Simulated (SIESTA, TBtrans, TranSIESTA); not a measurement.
# Green-function transport: 4 layers of MgO(001) between Au(100) leads (partly relaxed at zero bias, lead layers held), part 4 of 4

Which level of theory is enough for the transmission of 4 layers of MgO(001) between Au(100) leads (partly relaxed at zero bias, lead layers held)? The current runs along the third cell vector; the first and last atoms are layers of the leads.

SIESTA 5.4.2, TranSIESTA 5.4.2 and TBtrans 5.4.2; PBE, numerical atomic orbitals (DZP), PseudoDojo norm-conserving files converted to PSML; periodic bulk run (the session's first sound run).

So far, transmission at the Fermi level: step 5 (T(E) at 0 V) 0.00217; step 7 (case periodic cell) 0.00197; step 9 (case basis SZP, periodic cell) 0.00230.

## (11) T(E) at 0 V, case functional LDA, periodic cell

This step: LDA, numerical atomic orbitals (DZP), PseudoDojo norm-conserving files converted to PSML; Hamiltonian of the periodic cell between leads' self-energies (TBtrans 5.4.2).

Input file TBT.fdf:

```
TS.Voltage 0 eV
TBT.HS DEV.TSHS
%block TBT.k
  18 0 0 0.0
  0 18 0 0.0
  0 0 1 0.0
%endblock TBT.k
%block TBT.Contour.line
  from -0.62 eV to 0.62 eV
  delta 0.04 eV
  method mid-rule
%endblock TBT.Contour.line
TBT.T.Bulk true
TBT.DOS.Gf true
TBT.T.Eig 0
TBT.Elecs.Eta 0.0001 eV
%include DEV.fdf
```

Launch:

```console
$ OMP_NUM_THREADS=1 mpirun -n 8 tbtrans TBT.fdf > lda.tbt0.out
```

Output:

```text
[set-up: chosen lines alone; mixer, timer, moment and ruler lines and repeats of a warning are left out throughout]
                           *  WELCOME TO TBtrans  *
reinit: Reading from file TBT.fdf
reinit: System Label: DEV
tbt: Number of transport k-points = 164
tbt: Electronic temperature (reference)             =  300.0000 K
tbt: No applied bias
tbt:           >> Electrodes <<
tbt: >> Left
tbt:   Chemical shift                               =    0.000000 eV
tbt:   Electronic temperature                       =  300.000000 K
[...]
tbt:   Electronic temperature                       =  300.000000 K
tbt:   Electrode self-energy imaginary Eta          =  0.1000E-03 eV
ts:              >> TBtrans contour <<
 Left principal cell is perfect!
 Right principal cell is perfect!
Region (12): [A]-device
  [ 5 -- 16 ]
  [ 1 -- 4 ]
  [ 5 -- 8 ]
  [ 17 -- 20 ]
  [ 13 -- 16 ]
Region (4): [TRI] device region
tbt: [memory] sum of electrode and sparse: 4.909 MB
tbt: Estimated file size of DEV.TBT.nc: 6.196 MB
[...]
Currents (ensure entire Fermi function window):
Left -> Right, V [V] / I [A]:  0.00000     V /  0.00000     A
Left -> Right, V [V] / P [W]:  0.00000     V /  0.00000     W
```

Wall time 35 s (8 MPI ranks of Arm Neoverse V2, shared host); peak memory 0.33 GiB.

One spin. The transmission by energy, zero at the Fermi level:

```tsv
energy (eV)	transmission
-0.600	0.00285
-0.560	0.00277
-0.520	0.00269
-0.480	0.00262
-0.440	0.00255
-0.400	0.00248
-0.360	0.00242
-0.320	0.00236
-0.280	0.00230
-0.240	0.00225
-0.200	0.00221
-0.160	0.00216
-0.120	0.00213
-0.080	0.00209
-0.040	0.00206
0.000	0.00203
0.040	0.00201
0.080	0.00199
0.120	0.00197
0.160	0.00196
0.200	0.00194
0.240	0.00194
0.280	0.00193
0.320	0.00193
0.360	0.00194
0.400	0.00195
0.440	0.00196
0.480	0.00197
0.520	0.00200
0.560	0.00202
0.600	0.00206
```

The conductance is 0.00203 G0, 6.3 % under that of the case PBE, DZP. The thermopower is positive, since T(E) falls through the Fermi level. Per area that is a resistance of 0.552 Ω µm².

## (12) The junction at zero bias

This step: PBE, numerical atomic orbitals (DZP), PseudoDojo norm-conserving files converted to PSML; periodic run of the junction (SIESTA 5.4.2).

 The transverse mesh named in this case acts in the transmission step alone.

Input file DEV.fdf:

```
SystemLabel DEV
NumberOfAtoms 20
NumberOfSpecies 3
%block ChemicalSpeciesLabel
  1 79 Au
  2 8 O
  3 12 Mg
%endblock ChemicalSpeciesLabel
LatticeConstant 1.0 Ang
%block LatticeVectors
  2.948635 0.000000 0.000000
  0.000000 2.948635 0.000000
  0.000000 0.000000 34.495000
%endblock LatticeVectors
AtomicCoordinatesFormat Ang
%block AtomicCoordinatesAndAtomicSpecies
  0.000000 0.000000 1.042500 1
  1.474318 1.474318 3.127500 1
  0.000000 0.000000 5.212500 1
  1.474318 1.474318 7.297500 1
  0.000002 0.000002 9.343119 1
  1.474317 1.474317 11.353540 1
  1.474319 1.474319 13.956898 2
  0.000007 0.000007 13.821785 3
  0.000004 0.000004 16.135297 2
  1.474318 1.474317 16.155972 3
  1.474313 1.474313 18.361932 2
  0.000002 0.000002 18.334854 3
  0.000002 0.000002 20.541870 2
  1.474322 1.474322 20.671877 3
  0.000002 0.000002 23.141924 1
  1.474321 1.474321 25.152017 1
  0.000000 0.000000 27.197500 1
  1.474318 1.474318 29.282500 1
  0.000000 0.000000 31.367500 1
  1.474318 1.474318 33.452500 1
%endblock AtomicCoordinatesAndAtomicSpecies
XC.Functional GGA
XC.Authors PBE
PAO.BasisSize DZP
PAO.EnergyShift 0.01 Ry
PAO.SplitNorm 0.15
Mesh.Cutoff 300 Ry
ElectronicTemperature 300 K
Spin non-polarized
MaxSCFIterations 200
SCF.MustConverge true
SCF.DM.Tolerance 0.0001
SCF.H.Tolerance 0.001 eV
SCF.Mixer.Method Pulay
SCF.Mixer.Weight 0.05
SCF.Mixer.History 10
WriteMullikenPop 1
%block kgrid.MonkhorstPack
  10 0 0 0.0
  0 10 0 0.0
  0 0 2 0.0
%endblock kgrid.MonkhorstPack
%block TS.Elecs
  Left
  Right
%endblock TS.Elecs
%block TS.Elec.Left
  HS ELEC.TSHS
  DM-init bulk
  chemical-potential Left
  semi-inf-direction -A3
  electrode-position 1
  bulk true
  Eta 0.0001 eV
  Out-of-core true
  tbt.Out-of-core false
%endblock TS.Elec.Left
%block TS.Elec.Right
  HS ELEC.TSHS
  DM-init bulk
  chemical-potential Right
  semi-inf-direction +A3
  electrode-position end -1
  bulk true
  Eta 0.0001 eV
  Out-of-core true
  tbt.Out-of-core false
%endblock TS.Elec.Right
%block TS.ChemPots
  Left
  Right
%endblock TS.ChemPots
%block TS.ChemPot.Left
  mu V/2
  contour.eq
    begin
      C-Left
      T-Left
    end
%endblock TS.ChemPot.Left
%block TS.Contour.C-Left
  part circle
  from -130.0 eV + V/2 to -10 kT + V/2
  points 40
  method g-legendre
%endblock TS.Contour.C-Left
%block TS.Contour.T-Left
  part tail
  from prev to inf
  points 10
  method g-fermi
%endblock TS.Contour.T-Left
%block TS.ChemPot.Right
  mu -V/2
  contour.eq
    begin
      C-Right
      T-Right
    end
%endblock TS.ChemPot.Right
%block TS.Contour.C-Right
  part circle
  from -130.0 eV - V/2 to -10 kT - V/2
  points 40
  method g-legendre
%endblock TS.Contour.C-Right
%block TS.Contour.T-Right
  part tail
  from prev to inf
  points 10
  method g-fermi
%endblock TS.Contour.T-Right
TS.Elecs.Neglect.Principal true
TS.Contours.Eq.Pole 2.5 eV
%block TS.Contours.nEq
  neq
%endblock TS.Contours.nEq
%block TS.Contour.nEq.neq
  part line
  from -|V|/2 - 5 kT to |V|/2 + 5 kT
  delta 0.02 eV
  method mid-rule
%endblock TS.Contour.nEq.neq
Diag.ParallelOverK true
SaveElectrostaticPotential true
DM.UseSaveDM true
SolutionMethod diagon
TS.HS.Save true
```

Launch:

```console
$ OMP_NUM_THREADS=1 mpirun -n 8 siesta DEV.fdf > dense.scf0.out
```

Output:

```text
[...]
initatomlists: Number of atoms, orbitals, and projectors:     20   316   384
siesta: k-grid: Number of k-points = 116
Attempting to read DM from file... Failed...
InitMesh: MESH = 32 x 32 x 360 = 368640
[...]
iscf     Eharris(eV)        E_KS(eV)     FreeEng(eV)     dDmax    Ef(eV) dHmax(eV)
[...]
scf:   23   -56648.988122   -56648.988121   -56649.001466  0.000143 -2.568486  0.005987
   scf:   24   -56648.988122   -56648.988121   -56649.001466  0.000021 -2.568566  0.004441
   scf:   25   -56648.988124   -56648.988123   -56649.001468  0.000155 -2.568995  0.001338
   scf:   26   -56648.988123   -56648.988123   -56649.001468  0.000045 -2.569173  0.000736
[...]
SCF Convergence by DM+H criterion
max |DM_out - DM_in|         :     0.0000446945
max |H_out - H_in|      (eV) :     0.0007364011
SCF cycle converged after 26 iterations
siesta:         Total =  -56648.988123
siesta:         Fermi =      -2.569173
Job completed
```

It took 61 s on 8 MPI ranks; peak memory 1.6 GiB.

Counted from each run's Fermi level, the end layer's on-site energies lie 0.017 eV from those of the bulk electrode, a small step on average. The largest force on an atom between the electrode layers is 0.60 eV/Å.

## (13) T(E) at 0 V (run 2)

This step: PBE, numerical atomic orbitals (DZP), PseudoDojo norm-conserving files converted to PSML; Hamiltonian of the periodic cell between leads' self-energies (TBtrans 5.4.2).

Changes to TBT.fdf since step 11:

```diff
@@ -3,4 +3,4 @@
 %block TBT.k
-  18 0 0 0.0
-  0 18 0 0.0
+  36 0 0 0.0
+  0 36 0 0.0
   0 0 1 0.0
```

Launch:

```console
$ OMP_NUM_THREADS=1 mpirun -n 8 tbtrans TBT.fdf > dense.tbt0.out
```

Output:

```text
[set-up: chosen lines alone; mixer, timer, moment and ruler lines and repeats of a warning are left out throughout]
                           *  WELCOME TO TBtrans  *
reinit: Reading from file TBT.fdf
reinit: System Label: DEV
tbt: Number of transport k-points = 650
tbt: Electronic temperature (reference)             =  300.0000 K
tbt: No applied bias
tbt:           >> Electrodes <<
tbt: >> Left
tbt:   Chemical shift                               =    0.000000 eV
tbt:   Electronic temperature                       =  300.000000 K
[...]
tbt:   Electronic temperature                       =  300.000000 K
tbt:   Electrode self-energy imaginary Eta          =  0.1000E-03 eV
ts:              >> TBtrans contour <<
 Left principal cell is perfect!
 Right principal cell is perfect!
Region (12): [A]-device
  [ 5 -- 16 ]
  [ 1 -- 4 ]
  [ 5 -- 8 ]
  [ 17 -- 20 ]
  [ 13 -- 16 ]
Region (4): [TRI] device region
tbt: [memory] sum of electrode and sparse: 4.917 MB
tbt: Estimated file size of DEV.TBT.nc: 24.544 MB
[...]
Currents (ensure entire Fermi function window):
Left -> Right, V [V] / I [A]:  0.00000     V /  0.00000     A
Left -> Right, V [V] / P [W]:  0.00000     V /  0.00000     W
```

Run time: 2.3 min. Hardware: 8 MPI ranks; peak memory 0.34 GiB.

One spin. The transmission by energy, zero at the Fermi level:

```tsv
energy (eV)	transmission
-0.600	0.00275
-0.560	0.00267
-0.520	0.00259
-0.480	0.00252
-0.440	0.00246
-0.400	0.00240
-0.360	0.00234
-0.320	0.00273
-0.280	0.00223
-0.240	0.00218
-0.200	0.00214
-0.160	0.00210
-0.120	0.00206
-0.080	0.00203
-0.040	0.00200
0.000	0.00197
0.040	0.00195
0.080	0.00193
0.120	0.00191
0.160	0.00190
0.200	0.00189
0.240	0.00188
0.280	0.00187
0.320	0.00187
0.360	0.00188
0.400	0.00189
0.440	0.00189
0.480	0.00191
0.520	0.00192
0.560	0.00195
0.600	0.00198
```

The conductance is 0.00197 G0, 9.0 % under that of the case PBE, DZP. The thermopower is positive, since T(E) falls through the Fermi level. Per area that is a resistance of 0.568 Ω µm².

## (14) Levels compared

This step: transmission of one junction over levels of basis, functional and code, with cost (SIESTA post-processed).

The levels are set side by side. They share one geometry, unless a row names other leads, so they differ by the settings that each row names.

Times from shared hosts. Ladder, by row:

```tsv
level	program	T at E_F, sum over listed spins	conductance (G0)	r.m.s. of T(E) from the first row	core-minutes, all zero-bias steps
PBE, DZP	TBtrans	0.002169	0.002171	0	19.86
periodic cell	TBtrans	0.001967	0.00197	2.04e-4	13.69
basis SZP, periodic cell	TBtrans	0.002304	0.002307	4.59e-4	6.11
functional LDA, periodic cell	TBtrans	0.002032	0.002034	1.38e-4	13.2
periodic cell, transverse k mesh 36×36	TBtrans	0.001972	0.001974	1.97e-4	27.53
```

1e-10 stands for smaller values and for energies where a level's lead has no channel. Table of transmission by energy, zero at the Fermi level:

```tsv
energy (eV)	PBE, DZP	periodic cell	basis SZP, periodic cell	functional LDA, periodic cell	periodic cell, transverse k mesh …
-0.600	0.00301	0.00274	0.00244	0.00285	0.00275
-0.560	0.00294	0.00266	0.00244	0.00277	0.00267
-0.520	0.00287	0.00259	0.00246	0.00269	0.00259
-0.440	0.00274	0.00245	0.00275	0.00255	0.00246
-0.400	0.00268	0.00239	0.00291	0.00248	0.00240
-0.360	0.00262	0.00233	0.00232	0.00242	0.00234
-0.320	0.00255	0.00228	0.00235	0.00236	0.00273
-0.280	0.00250	0.00222	0.00227	0.00230	0.00223
-0.200	0.00239	0.00213	0.00228	0.00221	0.00214
-0.160	0.00234	0.00209	0.00228	0.00216	0.00210
-0.120	0.00229	0.00206	0.00228	0.00213	0.00206
-0.080	0.00225	0.00202	0.00229	0.00209	0.00203
-0.040	0.00221	0.00199	0.00229	0.00206	0.00200
0.000	0.00217	0.00197	0.00230	0.00203	0.00197
0.040	0.00213	0.00194	0.00232	0.00201	0.00195
0.080	0.00210	0.00192	0.00233	0.00199	0.00193
0.120	0.00207	0.00191	0.00235	0.00197	0.00191
0.160	0.00204	0.00189	0.00238	0.00196	0.00190
0.200	0.00202	0.00188	0.00240	0.00194	0.00189
0.280	0.00198	0.00187	0.00247	0.00193	0.00187
0.320	0.00196	0.00187	0.00251	0.00193	0.00187
0.360	0.00195	0.00188	0.00254	0.00194	0.00188
0.400	0.00194	0.00188	0.00259	0.00195	0.00189
0.440	0.00194	0.00189	0.00264	0.00196	0.00189
0.520	0.00194	0.00193	0.00276	0.00200	0.00192
0.560	0.00194	0.00195	0.00283	0.00202	0.00195
0.600	0.00196	0.00198	0.00291	0.00206	0.00198
```

## (15) Outcome

- conductance, PBE, DZP: 0.00217 G₀
- conductance, periodic cell: 0.00197 G₀
- conductance, basis SZP, periodic cell: 0.00231 G₀
- conductance, functional LDA, periodic cell: 0.00203 G₀
- conductance, periodic cell, transverse k mesh 36×36: 0.00197 G₀

**Reading.** The conductance is 0.00217 G0 by PBE, DZP and spans 0.00197 (periodic cell) to 0.00231 G0 (basis SZP, periodic cell) over the 5 levels of the ladder counted here; side tests aren't counted. So the choice matters moderately. In the case PBE, DZP the junction passes 0.23 % of what the lead's channels allow, which is tunnelling. Among rungs that give a conductance the cost spans 6.1 to 28 core-minutes on shared hosts, where costs within about 30 % count as alike and the number of cycles enters too; among the ladder's rungs the cheapest within 10 % of the conductance by PBE, DZP is basis SZP, periodic cell, a match at the Fermi level that need not hold over the whole curve. The relaxation did not reach its force limit, so the geometry of all these runs is only partly relaxed. T(E) is not on one transverse mesh throughout (18×18 and 36×36), so differences between cases hold the meshes' errors too. TranSIESTA warns that the electrodes have fewer than the 20 k-points along the current that it recommends. The first level has open boundaries; rungs on a periodic cell are best compared with each other, since against an open run the change of boundary enters too. The barrier is strained to the lead's lattice, with one termination and registry; semilocal functionals give it too small a gap. Spin-orbit coupling is left out. Of the session's 17 records, 4 are not shown: repeated electrode runs and relaxations, cycles of the same form as earlier ones, some side tests of settings, or summaries that rest on unsound runs.

[Logs are printed without paths, hosts, clocks, repeated set-up lines and the standing remarks that a program may print on its own settings, such as how far it seeks lower states.]

[Hosts, paths, dates, database ids (printed as entryN), source tags and the programs' standing remarks are cut or masked in the printed files.]

[The hand estimate by Mott's formula is printed only where it lies within 25 % of the full integral.]
